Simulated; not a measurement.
# honeycomb sheet of ZnS: spin Hall conductivity from Wannier functions

Wanted: a Wannier model of honeycomb sheet of ZnS with spin–orbit coupling and its spin Hall conductivity.

Calculated with an electronic-structure code; PBE, plane waves, spinors with spin–orbit coupling; Wannier interpolation.

## 1. The starting structure

The cell holds 2 atoms: 1 Zn and 1 S. Cell: a = 3.792 Å, b = 3.792 Å, c = 13.600 Å, α = 90.0°, β = 90.0°, γ = 120.0°. own sheet built from covalent radii, 13 A of vacuum; start for a relaxation. Vacuum lies along c.

Structure file:

```cif
data_structure
_symmetry_space_group_name_H-M 'P 1'
_symmetry_Int_Tables_number 1
_cell_length_a 3.7919
_cell_length_b 3.7919
_cell_length_c 13.6000
_cell_angle_alpha 90.000
_cell_angle_beta 90.000
_cell_angle_gamma 120.000
_cell_volume 169.35
loop_
_atom_site_label
_atom_site_type_symbol
_atom_site_fract_x
_atom_site_fract_y
_atom_site_fract_z
_atom_site_occupancy
Zn1 Zn 0.33333 0.66667 0.52206 1
S2 S 0.66667 0.33333 0.47794 1
```

 

## 2. Coarse relaxation

The built sheet is only a guess, so atoms and in-plane cell are relaxed first, cheaply: no spin–orbit coupling and a coarse mesh. The height of the cell is held.

Input file input.yaml:

```yaml
crystal:
  lattice:
    - [3.791926, 0.0, 0.0]
    - [-1.895963, 3.283904, 0.0]
    - [0.0, 0.0, 13.6]
  atoms:
    - { symbol: Zn, position: [0.33333333, 0.66666667, 0.52205882] }
    - { symbol: S, position: [0.66666667, 0.33333333, 0.47794118] }
kpoints:
  mp_grid: { grid: [5, 5, 1] }
scf:
  occupations: { method: fermi_dirac, width: 0.05 }
  max_iter: 100
hamiltonian:
  xc: pbe
relax:
  adjacent_minimum: "off"
  f_tol: 0.05
  max_steps: 40
  cell: { fix: [c, alpha, beta] }
```

On the command line:

```console
> dft run input.yaml --threads 4 --pin off --max-ram 10240MiB --backend cpu --events-out ev --progress --plain --runs-dir out
```

Numbers of over 12 decimals in the logs are rounded to 6 here.

Log:

```text
Engine: dft, aarch64-unknown-linux-gnu
Pseudopotentials: kind: paw
Pseudopotential: Zn, paw, valence charge 12, recommended cutoff 420 eV (normal), Zn.paw
Pseudopotential: S, paw, valence charge 6, recommended cutoff 420 eV (normal), S.paw
Functional definition: PBE
  parameter kappa = 0.804
  parameter beta = 0.066725
  exchange = pbe_x(kappa = kappa, mu = beta*pi^2/3)
[...]
--- Relaxed structure (5 steps of the walk, 5 accepted, 1 SCFs on fresh bases) ---
  F+E_penalty+E_count = -4222.27162000 eV   max|allowed force component| = 1.564e-3 eV/Å   (the final SCF, on the basis selected at the relaxed cell)
  cell:  # Å, volume = 177.8688 Å³
    - [3.886110, 3.485527918972743e-18, 0]
    - [-1.943055, 3.365470, 0]
    - [0, 0, 13.6]
  atoms:
    - { symbol: Zn, position: [0.333333, 0.666667, 0.500119] }
    - { symbol: S, position: [0.666667, 0.333333, 0.499881] }
[key lines of the parts left out:]
SCF converged after 7 iterations
Free energy (F): -4222.271620 eV
Fermi energy:    -2.231855 eV
P = ⅓ Tr σ = 0.0046 GPa (0.046 kbar)
```

Wall time 2.3 s (4 threads of Arm Neoverse V2, shared host); peak memory 0.37 GiB.

The steps of the relaxation:

| step | energy less that of the first step (eV) | largest force component (eV/Å) | pressure (GPa) | volume (Å³) |
| --- | --- | --- | --- | --- |
| 1 | 0.0000 | 0.6963 | 0.08 | 169.35 |
| 2 | -0.0911 | 0.4224 | -0.16 | 174.98 |
| 3 | -0.1384 | 0.1910 | -0.31 | 179.10 |
| 4 | -0.1595 | 0.0132 | 0.13 | 176.86 |
| 5 | -0.1602 | 0.0015 | 0.00 | 177.87 |
| 6* | -0.1611 | 0.0016 | 0.00 | 177.87 |

Relaxation steps marked * repeat the geometry before them on a plane-wave basis chosen anew for their cell, so energy and pressure can jump there.

The run keeps the 6 symmetry operations that it works with, so distortions that break them were not tested.

| cell as run | before | after | change |
| --- | --- | --- | --- |
| a (Å) | 3.792 | 3.886 | +2.5 % |
| b (Å) | 3.792 | 3.886 | +2.5 % |

The atoms that moved most (Å, along periodic axes as changes of fractional coordinates times the final cell, across vacuum about the mean position):

```
atom     dx     dy      dz  length
 Zn1  0.000  0.000  -0.298   0.298
  S2  0.000  0.000   0.298   0.298
```

The relaxed structure:

```xyz
2
Lattice="3.8861 0.0000 0.0000 -1.9431 3.3655 0.0000 0.0000 0.0000 13.6000" Properties=species:S:1:pos:R:3
Zn    0.0000    2.2436    6.8016
S     1.9431    1.1218    6.7984
```

## 3. Relaxation

A finer mesh and a tighter force limit carry the relaxation on; a new start also renews the basis for the changed cell.

Input file input.yaml:

```yaml
crystal:
  lattice:
    - [3.8861103918, 0.0, 0.0]
    - [-1.9430551959, 3.3654703212, 0.0]
    - [0.0, 0.0, 13.6]
  atoms:
    - { symbol: Zn, position: [0.3333333333, 0.6666666667, 0.5001194553] }
    - { symbol: S, position: [0.6666666667, 0.3333333333, 0.4998805447] }
kpoints:
  mp_grid: { grid: [7, 7, 1] }
scf:
  occupations: { method: fermi_dirac, width: 0.05 }
  max_iter: 100
hamiltonian:
  xc: pbe
relax:
  adjacent_minimum: "off"
  f_tol: 0.01
  max_steps: 60
  cell: { fix: [c, alpha, beta] }
```

Log:

```text
[...]
Crystal: 2 atoms, lattice volume = 177.869 Å³
Basis set: ecut = 420 eV, 3537 PW (Γ), exchange–correlation on 54×54×192 points (8 copies of the dense FFT grid, shifted against one another)
Bands: 13, of which v1, the nominal top of the filled ones, is band 9 counted from 1 (8 counted from 0)
Symmetry: 6 space group operations
[...]
k-points: 8 of 49 (time reversal used)
[...]
0.000000       0.000382      -0.000000
       -0.000000      -0.000000       0.000127
  P = ⅓ Tr σ = 0.0003 GPa (0.003 kbar)
--- Relaxed structure (1 steps of the walk, 1 accepted, 1 SCFs on fresh bases) ---
[...]
cell:  # Å, volume = 177.8688 Å³
    - [3.886110, 0.0, 0.0]
    - [-1.943055, 3.365470, 0.0]
    - [0.0, 0.0, 13.6]
  atoms:
    - { symbol: Zn, position: [0.333333, 0.666667, 0.5001194553] }
    - { symbol: S, position: [0.666667, 0.333333, 0.499881] }
[key lines of the parts left out:]
SCF converged after 5 iterations
Free energy (F): -4222.280495 eV
Fermi energy:    -2.234890 eV
```

Run time: 1 s. Hardware: 4 threads; peak memory 0.38 GiB.

Little changed from the start: no atom moved by 0.005 Å and no cell edge by 0.1 %.

## 4. Self-consistent run

A spin Hall current needs spin–orbit coupling here, so the states are spinors from the start. The run fixes the density and the energy scale for the windows of the Wannier step. A path through the zone is solved too, as a test for the model.

input.yaml, the sections that differ from step 3:

```yaml
kpoints:
  mp_grid: { grid: [6, 6, 1] }
  band_path:
    path:
      - [0.0, 0.0, 0.0]
      - [0.5, 0.0, 0.0]
      - [0.3333333333, 0.3333333333, 0.0]
      - [0.0, 0.0, 0.0]
    npoints: 15
scf:
  occupations: { method: fermi_dirac, width: 0.05 }
  n_extra_bands: 4
  max_iter: 120
magnetization:
  noncollinear: true
  spin_orbit: true
output:
  write_bands: true
  eigenvalues: true
checkpoint:
  write: ck
# crystal, hamiltonian: as in step 3
# relax: removed
```

Log:

```text
[...]
non-collinear run that drives no moment, with spin-orbit: no starting moment large enough to seed its density (crystal.atoms[].spin), no starting occupations that ask for one, no magnetisation constraint and no magnetic field, so the semilocal B_xc is pinned to zero
Crystal: 2 atoms, lattice volume = 177.869 Å³
Basis set: ecut = 420 eV, 3537 PW (Γ)
Bands: 22, of which v1, the nominal top of the filled ones, is band 18 counted from 1 (17 counted from 0)
Symmetry: 6 space group operations + 6 with time reversal
[...]
k-points: 7 of 36 (time reversal used)
Projection manifold: j_resolved (fully-relativistic pseudo-atomic orbitals)
[...]
SCF iter   1: F=—  HF=-4222.978356 eV  |F-HF|=—  |Δ(HF+E_count)|=         —  Δρ=2.45e-2  dr2=1.97e0  dr2_m=0.00e0 (ungated)  ethr=3.10e-3  |M|=0.00e0 ∫|m|=0.00e0 μB  |m|>n=0.0e0 m-floor=0.0e0 τ_xc=0.0e0  β_m=0.30  ⟨swp⟩=10.4  Hψ=1113  notcnv=0
[...]
SCF iter   8: F=-4222.351701 eV  HF=-4222.351701 eV  |F-HF|=4.63e-8  |Δ(HF+E_count)|=   2.54e-8  Δρ=2.71e-6  dr2=5.68e-8  dr2_m=0.00e0 (ungated)  ethr=2.97e-10  |M|=0.00e0 ∫|m|=0.00e0 μB  |m|>n=0.0e0 m-floor=0.0e0 τ_xc=0.0e0  ⟨swp⟩=1.0  Hψ=454  notcnv=0
SCF 1 converged in 8 iterations: F = -4222.351701 eV  dr2 = 5.68e-8
[...]
NSCF: frozen V_eff on 46 k-points
SCF converged after 8 iterations
Magnetization: |M| = 0.0000 μB,  M = (+0.0000, +0.0000, +0.0000) μB
Absolute magnetization: 0.0000 μB (∫|m|)
  site 0: m = (+0.0000, +0.0000, +0.0000) μB, |m| = 0.0000 μB  (R = 0.93 Å)
  site 1: m = (+0.0000, +0.0000, +0.0000) μB, |m| = 0.0000 μB  (R = 0.93 Å)
Free energy (F): -4222.351701 eV
[...]
Internal energy: -4222.351701 eV  (E = F + TS)
E sigma→0 (E₀):  -4222.351701 eV
Fermi energy:    -2.232953 eV
[...]
--- Band table (eV; the first three rows and the last of 7) ---
  k-point 0: bands = [... 14 lower, -3.5389, -3.5389, -3.5205, -3.5205, -0.9809, -0.9809, 1.9253, 1.9253]
  k-point 1: bands = [... 14 lower, -4.8269, -4.8263, -3.9611, -3.9611, 0.1772, 0.1774, 2.2763, 2.2797]
  k-point 2: bands = [... 14 lower, -4.6999, -4.6999, -4.1955, -4.1954, 0.6970, 0.6971, 1.7646, 1.7646]
  k-point 6: bands = [... 14 lower, -6.5213, -6.5171, -3.6204, -3.6103, 1.3625, 1.3633, 2.9502, 2.9890]
```

The job ended after 5.7 s (4 threads; peak memory 0.68 GiB; 22 s of CPU time).

The column dr2 measures how far the density is from self-consistency, as an energy; F and HF (Harris–Foulkes) agree once it is small.

This step gave:

```yaml
fermi_energy: -2.233 eV
gap_the_smaller_of_mesh_and_path: 2.54 eV
```

Electronic bands along the path, in eV, zero at the Fermi level; v1 is the highest filled band, c1 the lowest empty one:

```
          point     v4     v3     v2     v1    c1    c2    c3    c4
              Γ  -1.31  -1.31  -1.29  -1.29  1.25  1.25  4.16  4.16
0.47 of the way  -2.36  -2.36  -2.04  -2.04  2.80  2.80  4.43  4.43
              M  -2.80  -2.80  -1.57  -1.57  2.84  2.84  3.44  3.44
0.47 of the way  -3.48  -3.47  -1.50  -1.49  3.51  3.51  3.88  3.88
              K  -4.29  -4.28  -1.39  -1.38  3.60  3.60  5.18  5.22
0.53 of the way  -2.47  -2.45  -2.22  -2.21  3.39  3.39  4.34  4.34
              Γ  -1.31  -1.31  -1.29  -1.29  1.25  1.25  4.16  4.16
```

The electronic bands as a text plot (rows in eV, shown from -5.5 to 3.4 only):

```
    3.2 |                    +  ++                   ++
    2.9 |         ++++++++++++++                       +++
    2.5 |      +++                                        +
    2.1 |     +                                            ++
    1.8 |   ++                                               ++
    1.4 |+++                                                   ++
    1.0 |
    0.7 |
    0.3 |
   -0.1 |
   -0.5 |
   -0.8 |
   -1.2 |***                           ***                     **
   -1.6 |  ******        ***************  ********        ******
   -1.9 |   **   **  ****                         ***   ** **
   -2.3 |     *  ******                              ***
   -2.7 |********      ********                     *   *********
   -3.1 |        *             ***                **    **
   -3.4 |         *               **           ***     *
   -3.8 |          **              ***       ***     **
   -4.2 |            *                *******       *
   -4.5 |             *                           **
   -4.9 |              **                      ***
   -5.3 |                **********************
         Γ                   M           K                      Γ
```

The run, held to time reversal, converged; its Fermi energy lies at -2.23 eV on this program's zero.

## 5. Topological invariants

The run restarts from the converged density, follows the filled states over planes of the zone, and reads parities where the symmetry of the state allows it.

input.yaml, the sections that differ from step 4:

```yaml
kpoints:
  mp_grid: { grid: [6, 6, 1] }
checkpoint:
  read: ck
output:
  topological_invariants: true
# crystal, scf, hamiltonian, magnetization: as in step 4
```

Log:

```text
[...]
Crystal: 2 atoms, lattice volume = 177.869 Å³
Basis set: ecut = 420 eV, 3537 PW (Γ)
Bands: 22, of which v1, the nominal top of the filled ones, is band 18 counted from 1 (17 counted from 0)
[... 1 set-up line left out ...]
[...]
k-points: 7 of 36 (time reversal used)
[...]
--- Topological invariants of the lowest 18 bands, as many as the electrons (of this functional, at the state reached) ---
  two sampled axes: the sheet's index is ν = 0
  bands 18 and 19 are separated throughout the plane, as estimated from the states at the SCF's k-points
  smallest direct gap kept (no minimum is searched for): 2.5396 eV, known to 1.0e-4 eV, at k = (0.0000, 0.0000, 0.0000) in reciprocal vectors
  plane       ν
  k3 = 0      0
[key lines of the parts left out:]
Converged-ψ floor refinement (derivative, response, wavefunction or occupation consumer): ⟨swp⟩=7.1  Hψ=1239  notcnv=0
SCF converged after 3 iterations
Magnetization: |M| = 0.0000 μB,  M = (+0.0000, +0.0000, +0.0000) μB
Free energy (F): -4222.351701 eV
Fermi energy:    -2.232959 eV
```

The job ended after 5 s (4 threads; peak memory 0.66 GiB).

Planes of the zone:

| normal | place | result |
| --- | --- | --- |
| b3 | centre | ν = 0 |

The Z₂ index is 0: no edge states are protected by time reversal.

## 6. The Wannier set

Hall sums need up to millions of k-points, far too many to solve directly. Wannier functions carry the Hamiltonian from a coarse mesh to any point. States in the frozen window are kept exactly on the mesh, and the wide outer window gives the s and p orbitals states to project on.

Trial orbitals: Zn 4s, Zn 3d, S 3s and S 3p (20 spinor functions). The windows are counted from -2.25 eV, midway between the highest filled and the lowest empty state of the run before: outer to 10.0 eV above it, frozen to 0.9 eV.

Edit input.yaml of step 5 so:

```diff
@@ -22,2 +22,10 @@
 output:
-  topological_invariants: true
+  wannier:
+    kmesh: [4, 4, 1]
+    projections:
+      - { species: Zn, l: s, shell: 4 }
+      - { species: Zn, l: d, shell: 3 }
+      - { species: S, l: s, shell: 3 }
+      - { species: S, l: p, shell: 3 }
+    seedname: w
+    disentanglement: { window: [-16.63, 7.75], frozen_window: [-16.63, -1.33] }
```

Log:

```text
Error: inconsistent input (output.wannier, hamiltonian.pseudopotentials): output.wannier: this run holds the 12 operations that detection took, and crystal.atoms[].position lies near others that were not taken. On PAW files bands that the crystal's symmetry makes degenerate can then part by more than the end of the set can be checked for, and the set is refused — if the symmetric sites are meant (of a frozen-density  [...]
```

The job ended after 0.07 s (4 threads; peak memory 0.096 GiB).

The run ended with an error.

The program's message: “Error: inconsistent input (output.wannier, hamiltonian.pseudopotentials): output.wannier: this run holds the 12 operations that detection took, and crystal.atoms[].position lies near others that were …”

The step ended without the program's own results. The step is repeated with the windows moved.

## 7. Overlaps and projections

The Wannier step is made anew for this run.

Trial orbitals: Zn 4s, Zn 3d, S 3s and S 3p (20 spinor functions). The windows are counted from -2.25 eV, midway between the highest filled and the lowest empty state of the run before: outer to 11.4 eV above it, frozen to 0.5 eV.

Edit input.yaml of step 6 so:

```diff
@@ -30,2 +30,2 @@
     seedname: w
-    disentanglement: { window: [-16.63, 7.75], frozen_window: [-16.63, -1.33] }
+    disentanglement: { window: [-16.63, 9.12], frozen_window: [-16.63, -1.73] }
```

Log:

```text
Error: inconsistent input (output.wannier, hamiltonian.pseudopotentials): output.wannier: this run holds the 12 operations that detection took, and crystal.atoms[].position lies near others that were not taken. On PAW files bands that the crystal's symmetry makes degenerate can then part by more than the end of the set can be checked for, and the set is refused — if the symmetric sites are meant (of a frozen-density  [...]
```

Run time: 0.07 s. Hardware: 4 threads; peak memory 0.096 GiB.

The run ended with an error.

The program's message: “Error: inconsistent input (output.wannier, hamiltonian.pseudopotentials): output.wannier: this run holds the 12 operations that detection took, and crystal.atoms[].position lies near others that were …”

The step ended without the program's own results.

## 8. What came out

| Quantity | Value |
| --- | --- |
| Hall conductivities | none obtained |

In words: No Hall value is taken from this chain: it ended before the sums over the zone.

[Logs and program files are shortened in this print: banners, set-up blocks, solver, clock and traceback lines can be left out without a mark of their own.]

[Logs are printed without paths, hosts, clocks, repeated set-up lines and the standing remarks that a program may print on its own settings, such as how far it seeks lower states.]

[Hosts, paths, dates, database ids (printed as entryN), source tags and the programs' standing remarks are cut or masked in the printed files.]

[Where a cell is said to come from a database of computed structures, the database is the Materials Project.]

[Lattice constants of own cells that a recipe calls measured were typed without a cited source.]
